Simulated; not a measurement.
# 2H-TaSSe monolayer in a perpendicular field, part 3 of 3

Wanted: the out-of-plane response of the 2H-TaSSe monolayer. A positive field points along +c.

Plane-wave DFT, PBE-D3(BJ), built-in PAW (the session's first sound run).

So far. Step 8 (Atoms held, field 0.35 V/Å): The dipole is 0.0878 e·Å, 0.102 e·Å from its value without field. Step 9 (Response, atoms held): The induced dipole is that of a conductor 5.33 Å thick.

**10. Relaxing in the field, field 0.1 V/Å**

This step: plane-wave DFT, PBE-D3(BJ), built-in PAW.

Now the atoms may follow the field. A weak field makes forces of meV/Å to tens of meV/Å, so the force tolerance is set well below the usual one.

Input file input.yaml:

```yaml
crystal:
  lattice:
    - [3.3745992105, 0.0, 0.0]
    - [-1.6872996052, 2.9224886438, 0.0]
    - [0.0, 0.0, 21.2423431292]
  atoms:
    - { symbol: Se, position: [0.3333333333, 0.6666666667, 0.4236820743] }
    - { symbol: Ta, position: [0.0, 0.0, 0.5050681873] }
    - { symbol: S, position: [0.3333333333, 0.6666666667, 0.5763179257] }
kpoints:
  mp_grid: { grid: [12, 12, 1] }
hamiltonian:
  xc: pbe
  dispersion: d3bj
scf:
  occupations: { method: fermi_dirac, width: 0.05 }
  convergence: { dr2_threshold: 1.0e-10 }
efield:
  axis: 3
  dipole_correction: true
  ramp_position: 0.9412
  ramp_width: 0.1106
  amplitude: 0.1
relax:
  f_tol: 0.001
  max_steps: 60
output:
  write_potential: true
  write_density: true
  volumetric_format: npy
```

Started as:

```console
$ dft run input.yaml --threads 4 --pin off --max-ram 6144MiB --backend cpu --events-out ev --progress --plain --runs-dir out
```

Numbers of over 12 decimals in the logs are rounded to 6 here.

Output:

```text
[...]
Crystal: 3 atoms, lattice volume = 209.497 Å³
Basis set: ecut = 420 eV, 4139 PW (Γ), exchange–correlation on 48×48×288 points (8 copies of the dense FFT grid, shifted against one another)
Bands: 22, of which v1, the nominal top of the filled ones, is band 18 counted from 1 (17 counted from 0)
Symmetry: 6 space group operations
[...]
k-points: 19 of 144 (time reversal used)
[...]
SCF iter   1: F=—  HF=-16307.559299 eV  |F-HF|=—  |Δ(HF+E_count)|=         —  Δρ=2.36e-2  dr2=1.56e0  ethr=3.10e-3  p=0.030 e·Å  D=2.59e-2 V/Å  ΔV_dip=-0.55 eV  dr2_dipole=1.65e-2  V_vac-E_F(+/−)=7.15/5.88 eV  ⟨swp⟩=9.3  Hψ=2387  notcnv=0
[...]
SCF iter  12: F=-16307.114006 eV  HF=-16307.114006 eV  |F-HF|=3.55e-10  |Δ(HF+E_count)|=   3.81e-9  Δρ=1.12e-7  dr2=6.07e-11  ethr=1.00e-12  p=0.015 e·Å  D=1.29e-2 V/Å  ΔV_dip=-0.27 eV  dr2_dipole=5.51e-12  V_vac-E_F(+/−)=6.31/4.77 eV  ⟨swp⟩=8.0  Hψ=2352  notcnv=0
SCF 1 converged in 12 iterations: F = -16307.114006 eV  dr2 = 6.07e-11
[...]
relax step   1: F+E_penalty+E_count = -16307.11400572 eV  Δ(F+E_penalty+E_count) = +0.000e0 eV  max|allowed force component| = 1.871e-2 eV/Å  Δτ_max = 0.0000 Å  (12 SCF iters, accepted)
[...]
SCF iter   7: F=-16307.114012 eV  HF=-16307.114012 eV  |F-HF|=6.08e-10  |Δ(HF+E_count)|=   1.34e-9  Δρ=7.00e-8  dr2=7.57e-12  ethr=1.00e-12  p=0.015 e·Å  D=1.31e-2 V/Å  ΔV_dip=-0.28 eV  dr2_dipole=2.35e-15  V_vac-E_F(+/−)=6.31/4.77 eV  ⟨swp⟩=8.3  Hψ=2319  notcnv=0
SCF 2 converged in 7 iterations: F = -16307.114012 eV  dr2 = 7.57e-12
relax step   2: F+E_penalty+E_count = -16307.11401185 eV  Δ(F+E_penalty+E_count) = -6.136e-6 eV  max|allowed force component| = 9.817e-3 eV/Å  Δτ_max = 0.0009 Å  (7 SCF iters, accepted)
SCF iter   1: F=—  HF=-16307.114043 eV  |F-HF|=—  |Δ(HF+E_count)|=         —  Δρ=1.15e-5  dr2=6.12e-7  ethr=3.13e-8  p=0.015 e·Å  D=1.31e-2 V/Å  ΔV_dip=-0.28 eV  dr2_dipole=1.53e-7  V_vac-E_F(+/−)=6.31/4.77 eV  ⟨swp⟩=2.0  Hψ=855  notcnv=0
[...]
SCF iter   6: F=-16307.114014 eV  HF=-16307.114014 eV  |F-HF|=2.46e-10  |Δ(HF+E_count)|=  9.68e-10  Δρ=5.34e-8  dr2=7.49e-12  ethr=1.00e-12  p=0.015 e·Å  D=1.31e-2 V/Å  ΔV_dip=-0.28 eV  dr2_dipole=4.14e-13  V_vac-E_F(+/−)=6.31/4.77 eV  ⟨swp⟩=8.0  Hψ=2148  notcnv=0
SCF 3 converged in 6 iterations: F = -16307.114014 eV  dr2 = 7.49e-12
relax step   3: F+E_penalty+E_count = -16307.11401413 eV  Δ(F+E_penalty+E_count) = -2.278e-6 eV  max|allowed force component| = 1.140e-3 eV/Å  Δτ_max = 0.0003 Å  (6 SCF iters, accepted)
SCF iter   1: F=—  HF=-16307.114028 eV  |F-HF|=—  |Δ(HF+E_count)|=         —  Δρ=3.29e-6  dr2=5.19e-8  ethr=1.20e-9  p=0.015 e·Å  D=1.31e-2 V/Å  ΔV_dip=-0.28 eV  dr2_dipole=4.74e-10  V_vac-E_F(+/−)=6.31/4.77 eV  ⟨swp⟩=3.2  Hψ=1206  notcnv=0
[...]
SCF iter   5: F=-16307.114014 eV  HF=-16307.114014 eV  |F-HF|=9.09e-11  |Δ(HF+E_count)|=  1.69e-10  Δρ=4.82e-8  dr2=1.13e-11  ethr=1.00e-12  p=0.015 e·Å  D=1.30e-2 V/Å  ΔV_dip=-0.28 eV  dr2_dipole=7.99e-14  V_vac-E_F(+/−)=6.31/4.77 eV  ⟨swp⟩=7.8  Hψ=2158  notcnv=0
SCF 4 converged in 5 iterations: F = -16307.114014 eV  dr2 = 1.13e-11
relax step   4: F+E_penalty+E_count = -16307.11401419 eV  Δ(F+E_penalty+E_count) = -6.392e-8 eV  max|allowed force component| = 3.625e-4 eV/Å  Δτ_max = 0.0001 Å  (5 SCF iters, accepted)
[...]
the band table was solved once a step of the walk had ended and its energy, with any forces and stress, was formed, with the checks that follow a solve (2379 applications of the Hamiltonian). They found nothing against the state; the energy, forces and stress were not computed again (output.eigenvalues in the input reference)
SCF converged after 5 iterations
Free energy (F): -16307.114014 eV
[...]
Internal energy: -16307.093737 eV  (E = F + TS)
E sigma→0 (E₀):  -16307.103876 eV
Entropy (-TS):   -0.020277 eV (-6.759 meV/atom)
Fermi energy:    -0.829370 eV
Dipole field:    D = 0.013048 V/Å  (p = 0.015107 e·Å, saw-weighted, corrected)
Work function:   not extracted (applied field tilts the vacuum); planar V_es + V_field profile in the machine report
[...]
--- Forces (eV/Å), atoms counted from 1 ---
  atom   1  Se     0.00000000     0.00000000     0.00016118
  atom   2  Ta     0.00000000    -0.00000000     0.00020089
  atom   3  S      0.00000000    -0.00000000    -0.00036279
  max |Σ_I F_I| component: 7.19e-7 eV/Å
--- Band table (eV; the first three rows and the last of 19) ---
  k-point 0: bands = [... 14 lower, -2.5593, -1.6872, -1.6872, 0.0420, 2.4331, 2.4331, 2.5400, 2.5400]
  k-point 1: bands = [... 14 lower, -2.6838, -1.8148, -1.7756, -0.0416, 2.2010, 2.4107, 2.4508, 2.6421]
  k-point 2: bands = [... 14 lower, -3.1293, -2.0451, -1.9626, -0.3635, 1.8828, 2.2852, 2.4559, 3.1112]
  k-point 18: bands = [... 14 lower, -4.2874, -3.6414, -2.6286, -0.2003, 1.4540, 3.1121, 3.6089, 4.7933]
--- Relaxed structure (4 steps of the walk, 4 accepted, 0 SCFs on fresh bases) ---
  F+E_penalty+E_count = -16307.11401419 eV   max|allowed force component| = 3.625e-4 eV/Å
  atoms:
    - { symbol: Se, position: [0.333333, 0.666667, 0.423677] }
    - { symbol: Ta, position: [0, -3.7003906144936333e-17, 0.505094] }
    - { symbol: S, position: [0.333333, 0.666667, 0.576297] }
```

Elapsed: 5.6 s, on 4 threads of Intel Xeon Platinum 8375C at 2.90GHz (Ice Lake), shared host; peak memory 0.56 GiB; 20 s of CPU time.

No atom moved by 0.005 Å in the relaxation.

Numbers from this step:

- energy at zero smearing: -16307.1039 eV
- dipole along the normal: 0.01511 e·Å

The relaxation took 4 steps and lowered the energy by 8.5e-6 eV; the largest force on the free atoms ends at 3.6e-4 eV/Å.

The dipole is 0.0151 e·Å, 0.0291 e·Å from its value without field.

**11. Relaxing in the field, field -0.1 V/Å**

The opposite sign, again from the field-free geometry; the difference of the two cancels what relaxes without a field.

input.yaml: that of step 10 with these lines changed.

```diff
@@ -22,3 +22,3 @@
   ramp_width: 0.1106
-  amplitude: 0.1
+  amplitude: -0.1
 relax:
```

Output:

```text
[...]
Crystal: 3 atoms, lattice volume = 209.497 Å³
Basis set: ecut = 420 eV, 4139 PW (Γ), exchange–correlation on 48×48×288 points (8 copies of the dense FFT grid, shifted against one another)
Bands: 22, of which v1, the nominal top of the filled ones, is band 18 counted from 1 (17 counted from 0)
Symmetry: 6 space group operations
[...]
k-point 18: bands = [... 14 lower, -4.2907, -3.6412, -2.6287, -0.1990, 1.4534, 3.1104, 3.6118, 4.7911]
--- Relaxed structure (4 steps of the walk, 4 accepted, 0 SCFs on fresh bases) ---
  F+E_penalty+E_count = -16307.11683522 eV   max|allowed force component| = 3.248e-4 eV/Å
  atoms:
    - { symbol: Se, position: [0.333333, 0.666667, 0.423685] }
    - { symbol: Ta, position: [0, -3.7011030102303533e-17, 0.505041] }
    - { symbol: S, position: [0.333333, 0.666667, 0.576342] }
[key lines of the parts left out:]
SCF converged after 5 iterations
Free energy (F): -16307.116835 eV
Fermi energy:    -0.834035 eV
Dipole field:    D = -0.037416 V/Å  (p = -0.043318 e·Å, saw-weighted, corrected)
```

Elapsed: 5.7 s, on 4 threads; peak memory 0.57 GiB; 21 s of CPU time.

No atom moved by 0.005 Å in the relaxation.

Numbers from this step:

```
energy at zero smearing : -16307.1068 eV
dipole along the normal : -0.04332 e·Å
```

The relaxation took 4 steps and lowered the energy by 9.0e-6 eV; the largest force on the free atoms ends at 3.2e-4 eV/Å.

The dipole is -0.0433 e·Å, -0.0293 e·Å from its value without field.

**12. Response, atoms relaxed**

This step: plane-wave DFT, PBE-D3(BJ), built-in PAW; response to a field along the normal, atoms relaxed.

The same analysis on the two relaxed runs holds the ionic part too; their mesh is coarser, so small differences from the held value can come from that.

Numbers from this step:

| Item | Value |
| --- | --- |
| equivalent conductor thickness p/(ε₀AE) | 5.360 Å |
| distance between the outer atoms | 3.243 Å |

Dipole of the cell against applied field:

```csv
applied field (V/Å),dipole of the cell (e·Å)
-0.1000,-0.0433
0.1000,0.0151
```

Local field over the applied field, running mean. From the potentials at -0.1 and 0.1 V/Å; running mean over 2.5 Å. Local field over applied field against z:

z (Å), local field over applied field and a bar from the least value:
```
      4.5      0.999 ##############################
      5.0      0.996 ##############################
      5.5      0.987 ##############################
      6.0      0.963 #############################
      6.5      0.905 ###########################
      7.0      0.787 ########################
      7.5      0.629 ###################
      8.0      0.459 ##############
      8.5      0.305 ##########
      9.0      0.177 ######
      9.5      0.064 ###
     10.0     -0.017 #
     10.5     -0.037 
     11.0     -0.007 #
     11.5      0.037 ##
     12.0      0.127 #####
     12.5      0.291 #########
     13.0      0.461 ##############
     13.5      0.599 ##################
     14.0      0.738 ######################
     14.5      0.880 ###########################
     15.0      0.957 #############################
     15.5      0.986 ##############################
     16.0      0.996 ##############################
     16.5      0.999 ##############################
     17.0      1.000 ##############################
```

Electrons, planar mean, per unit field. The induced electron density by z:

```csv
z (Å),induced electron density (e/Å³ per V/Å)
4.13,1.8e-6
4.43,4.0e-6
4.87,1.3e-5
5.16,2.6e-5
5.61,7.0e-5
5.90,1.3e-4
6.20,2.5e-4
6.64,6.2e-4
6.93,0.00109
7.23,0.00182
7.67,0.00331
7.97,0.00393
8.41,0.00299
8.70,0.00378
9.00,3.6e-4
9.44,-0.00199
9.74,-0.00264
10.03,-0.00776
10.47,-0.00399
10.77,0.00143
11.21,0.00958
11.51,0.00752
11.80,0.00212
12.24,-2.2e-4
12.54,-0.00148
12.83,-0.00483
13.28,-0.00502
13.57,-0.00341
14.01,-0.00154
14.31,-8.4e-4
14.60,-4.5e-4
15.05,-1.7e-4
15.34,-8.3e-5
15.64,-4.1e-5
16.08,-1.4e-5
16.37,-6.7e-6
16.82,-1.9e-6
17.11,-7.3e-7
```

The induced dipole is that of a conductor 5.36 Å thick.

**13. Varying the input**

This step: plane-wave DFT, PBE-D3(BJ), built-in PAW, but for the change named below.

A run with a changed input: it repeats the earlier run at 0.1 V/Å with hamiltonian.pseudopotentials to kind: paw_fr and magnetization to noncollinear: true, spin_orbit: true.

input.yaml, the sections that differ from step 11:

```yaml
kpoints:
  mp_grid: { grid: [18, 18, 1] }
  band_path:
    path: [[0, 0, 0], [0.5, 0, 0], [0.33333333, 0.33333333, 0], [0, 0, 0]]
    npoints: 16
hamiltonian:
  xc: pbe
  dispersion: d3bj
  pseudopotentials: { kind: paw_fr }
efield:
  axis: 3
  dipole_correction: true
  ramp_position: 0.9412
  ramp_width: 0.1106
  amplitude: 0.1
magnetization:
  noncollinear: true
  spin_orbit: true
# crystal, scf, output: as in step 11
# relax: removed
```

Output:

```text
[...]
non-collinear run that drives no moment, with spin-orbit: no starting moment large enough to seed its density (crystal.atoms[].spin), no starting occupations that ask for one, no magnetisation constraint and no magnetic field, so the semilocal B_xc is pinned to zero
Crystal: 3 atoms, lattice volume = 209.497 Å³
Basis set: ecut = 420 eV, 4139 PW (Γ)
Bands: 44, of which v1, the nominal top of the filled ones, is band 35 counted from 1 (34 counted from 0)
Symmetry: 6 space group operations + 6 with time reversal
[...]
k-points: 37 of 324 (time reversal used)
Projection manifold: j_resolved (fully-relativistic pseudo-atomic orbitals)
[...]
SCF iter   1: F=—  HF=-16330.283857 eV  |F-HF|=—  |Δ(HF+E_count)|=         —  Δρ=2.33e-2  dr2=1.52e0  dr2_m=0.00e0 (ungated)  ethr=3.10e-3  |M|=0.00e0 ∫|m|=0.00e0 μB  |m|>n=0.0e0 m-floor=0.0e0 τ_xc=0.0e0  β_m=1.00  p=0.030 e·Å  D=2.59e-2 V/Å  ΔV_dip=-0.55 eV  dr2_dipole=1.73e-2  V_vac-E_F(+/−)=7.15/5.88 eV  ⟨swp⟩=8.0  Hψ=8511  notcnv=0  defer=6
[...]
spin=Noncollinear: LDOS preconditioning applied to the charge; magnetization (m_x, m_y, m_z) channels mix plain (no charge-response kernel on spin).
SCF iter   2: F=—  HF=-16330.035110 eV  |F-HF|=—  |Δ(HF+E_count)|=   2.49e-1  Δρ=1.33e-2  dr2=7.89e-1  dr2_m=0.00e0 (ungated)  ethr=3.10e-3  |M|=0.00e0 ∫|m|=0.00e0 μB  |m|>n=0.0e0 m-floor=0.0e0 τ_xc=0.0e0  β_m=0.84  p=-0.001 e·Å  D=-7.04e-4 V/Å  ΔV_dip=0.01 eV  dr2_dipole=5.39e-3  V_vac-E_F(+/−)=5.67/3.84 eV  ⟨swp⟩=4.2  Hψ=4423  notcnv=0  defer=88
[...]
SCF iter  12: F=-16329.852141 eV  HF=-16329.852141 eV  |F-HF|=1.64e-11  |Δ(HF+E_count)|=  7.71e-10  Δρ=8.15e-8  dr2=2.80e-11  dr2_m=0.00e0 (ungated)  ethr=1.00e-12  |M|=0.00e0 ∫|m|=0.00e0 μB  |m|>n=0.0e0 m-floor=0.0e0 τ_xc=0.0e0  p=0.014 e·Å  D=1.21e-2 V/Å  ΔV_dip=-0.26 eV  dr2_dipole=2.67e-12  V_vac-E_F(+/−)=6.29/4.72 eV  ⟨swp⟩=13.0  Hψ=6424  notcnv=0
SCF 1 converged in 12 iterations: F = -16329.852141 eV  dr2 = 2.80e-11
[...]
SCF converged after 12 iterations
Magnetization: |M| = 0.0000 μB,  M = (+0.0000, +0.0000, +0.0000) μB
Absolute magnetization: 0.0000 μB (∫|m|)
  site 0: m = (+0.0000, +0.0000, +0.0000) μB, |m| = 0.0000 μB  (R = 1.07 Å)
  site 1: m = (+0.0000, +0.0000, +0.0000) μB, |m| = 0.0000 μB  (R = 1.02 Å)
  site 2: m = (+0.0000, +0.0000, +0.0000) μB, |m| = 0.0000 μB  (R = 1.02 Å)
Free energy (F): -16329.852141 eV
[...]
Internal energy: -16329.833043 eV  (E = F + TS)
E sigma→0 (E₀):  -16329.842592 eV
Entropy (-TS):   -0.019099 eV (-6.366 meV/atom)
Fermi energy:    -0.796538 eV
Dipole field:    D = 0.012093 V/Å  (p = 0.014000 e·Å, saw-weighted, corrected)
Work function:   not extracted (applied field tilts the vacuum); planar V_es + V_field profile in the machine report
[...]
--- Band table (eV; the first three rows and the last of 37) ---
  k-point 0: bands = [... 31 lower, -1.7765, -1.5800, -1.5800, 0.0661, 0.0661, 2.3228, 2.3228, 2.4133, ... 5 higher]
  k-point 1: bands = [... 31 lower, -1.7784, -1.6334, -1.6319, 0.0257, 0.0350, 2.2646, 2.2712, 2.3844, ... 5 higher]
  k-point 2: bands = [... 31 lower, -1.9071, -1.7582, -1.7482, -0.1027, -0.0897, 2.0080, 2.1002, 2.2830, ... 5 higher]
  k-point 36: bands = [... 31 lower, -3.5526, -2.6559, -2.6044, -0.3524, 0.0027, 1.4535, 1.4660, 3.0960, ... 5 higher]
```

Elapsed: 29 s, on 4 threads; peak memory 1.6 GiB; 1.9 min of CPU time.

Numbers from this step:

```yaml
energy_at_zero_smearing: -16329.8426 eV
dipole_along_the_normal: 0.01400 e·Å
```

The electronic bands at the labelled points (eV, zero at the Fermi level):

```csv
point,band 31,band 32,band 33,band 34,band 35,band 36,band 37,band 38
Γ,-0.98,-0.98,-0.78,-0.78,0.86,0.86,3.12,3.12
halfway,-1.52,-1.46,-1.23,-1.19,-0.06,-0.04,2.59,2.80
M,-1.69,-1.69,-1.00,-1.00,-0.33,-0.33,3.32,3.32
halfway,-2.52,-2.29,-1.68,-1.66,0.03,0.31,2.88,3.05
K,-2.91,-2.76,-1.86,-1.81,0.44,0.80,2.25,2.26
halfway,-1.93,-1.74,-1.19,-1.03,-0.15,0.04,2.39,2.56
Γ,-0.98,-0.98,-0.78,-0.78,0.86,0.86,3.12,3.12
```

```csv
quantity,this run,earlier run,difference
dipole along the normal (e·Å),0.01400,0.01507,-0.0011
```

It moves by -0.00107 e·Å.

Of the bands kept, 2 cross the Fermi level on this path (spinor bands, one electron each).

**14. The same run with other settings**

This step: plane-wave DFT, PBE-D3(BJ), built-in PAW.

Another changed input: it repeats the earlier run at 0.1 V/Å with kpoints.mp_grid.grid from [18, 18, 1] to [9, 9, 1] and scf.convergence.dr2_threshold from 1e-10 to 1e-08.

input.yaml, the sections that differ from step 13:

```yaml
kpoints:
  mp_grid: { grid: [9, 9, 1] }
  band_path:
    path: [[0, 0, 0], [0.5, 0, 0], [0.33333333, 0.33333333, 0], [0, 0, 0]]
    npoints: 16
hamiltonian:
  xc: pbe
  dispersion: d3bj
scf:
  occupations: { method: fermi_dirac, width: 0.05 }
  convergence: { dr2_threshold: 1.0e-08 }
# crystal, efield, output: as in step 13
# magnetization: removed
```

Output:

```text
[...]
Crystal: 3 atoms, lattice volume = 209.497 Å³
Basis set: ecut = 420 eV, 4139 PW (Γ)
Bands: 22, of which v1, the nominal top of the filled ones, is band 18 counted from 1 (17 counted from 0)
Symmetry: 6 space group operations
[...]
k-points: 12 of 81 (time reversal used)
[...]
SCF iter   1: F=—  HF=-16307.559253 eV  |F-HF|=—  |Δ(HF+E_count)|=         —  Δρ=2.35e-2  dr2=1.56e0  ethr=3.10e-3  p=0.030 e·Å  D=2.59e-2 V/Å  ΔV_dip=-0.55 eV  dr2_dipole=1.64e-2  V_vac-E_F(+/−)=7.16/5.89 eV  ⟨swp⟩=9.2  Hψ=1509  notcnv=0
[...]
SCF iter  10: F=-16307.114319 eV  HF=-16307.114319 eV  |F-HF|=1.32e-8  |Δ(HF+E_count)|=   2.62e-7  Δρ=1.86e-6  dr2=9.85e-9  ethr=2.86e-11  p=0.015 e·Å  D=1.32e-2 V/Å  ΔV_dip=-0.28 eV  dr2_dipole=1.17e-9  V_vac-E_F(+/−)=6.31/4.77 eV  ⟨swp⟩=4.8  Hψ=946  notcnv=0
SCF 1 converged in 10 iterations: F = -16307.114319 eV  dr2 = 9.85e-9
[...]
SCF converged after 10 iterations
Free energy (F): -16307.114319 eV
[...]
Internal energy: -16307.092881 eV  (E = F + TS)
E sigma→0 (E₀):  -16307.103600 eV
Entropy (-TS):   -0.021437 eV (-7.146 meV/atom)
Fermi energy:    -0.829097 eV
Dipole field:    D = 0.013260 V/Å  (p = 0.015351 e·Å, saw-weighted, corrected)
Work function:   not extracted (applied field tilts the vacuum); planar V_es + V_field profile in the machine report
[...]
--- Band table (eV; the first three rows and the last of 12) ---
  k-point 0: bands = [... 14 lower, -2.5562, -1.6846, -1.6846, 0.0415, 2.4370, 2.4370, 2.5438, 2.5438]
  k-point 1: bands = [... 14 lower, -2.8060, -1.8923, -1.8271, -0.1174, 2.0745, 2.3945, 2.4035, 2.7828]
  k-point 2: bands = [... 14 lower, -3.1481, -2.1097, -2.1026, -0.6963, 1.8689, 2.2100, 2.6472, 3.4579]
  k-point 11: bands = [... 14 lower, -4.2825, -3.6395, -2.6267, -0.1921, 1.4601, 3.1141, 3.6164, 4.7970]
```

Run time: 2.8 s. Hardware: 4 threads; peak memory 0.53 GiB.

```csv
quantity,this run,earlier run,difference
dipole along the normal (e·Å),0.01535,0.01507,2.8e-4
```

It moves by +0.000283 e·Å.

The change shows in the results, which are not taken further.

**15. What came out**

```yaml
gap_without_field: none
work_function_upper_face: 5.70 eV
step_between_the_vacuum_levels: 0.257 eV
equivalent_conductor_thickness_atoms_held: 5.33 Å
equivalent_conductor_thickness_atoms_relaxed: 5.36 Å
```

**Reading.** The induced dipole equals that of a perfect conductor 5.33 Å thick, while the outer atoms lie 3.24 Å apart. The two faces differ: the vacuum level above lies 0.26 eV higher than the one below. Letting the atoms follow the field adds 0.03 Å to the equivalent conductor thickness: the ionic part of the response. There is no gap over 0.03 eV, with or without the field. The first relaxation ran with spin and lost its moment, and the later runs have none; other magnetic states were not tried. Spin-orbit coupling enters in a check alone.

[Logs are printed without paths, hosts, clocks, repeated set-up lines and the standing remarks that a program may print on its own settings, such as how far it seeks lower states.]

[Hosts, paths, dates, database ids (printed as entryN), source tags and the programs' standing remarks are cut or masked in the printed files.]

[Maps of the electrostatic potential energy from the program leave out the sawtooth potential of an applied field or a dipole correction, so their vacuum need not be flat; planar profiles and work functions include it.]
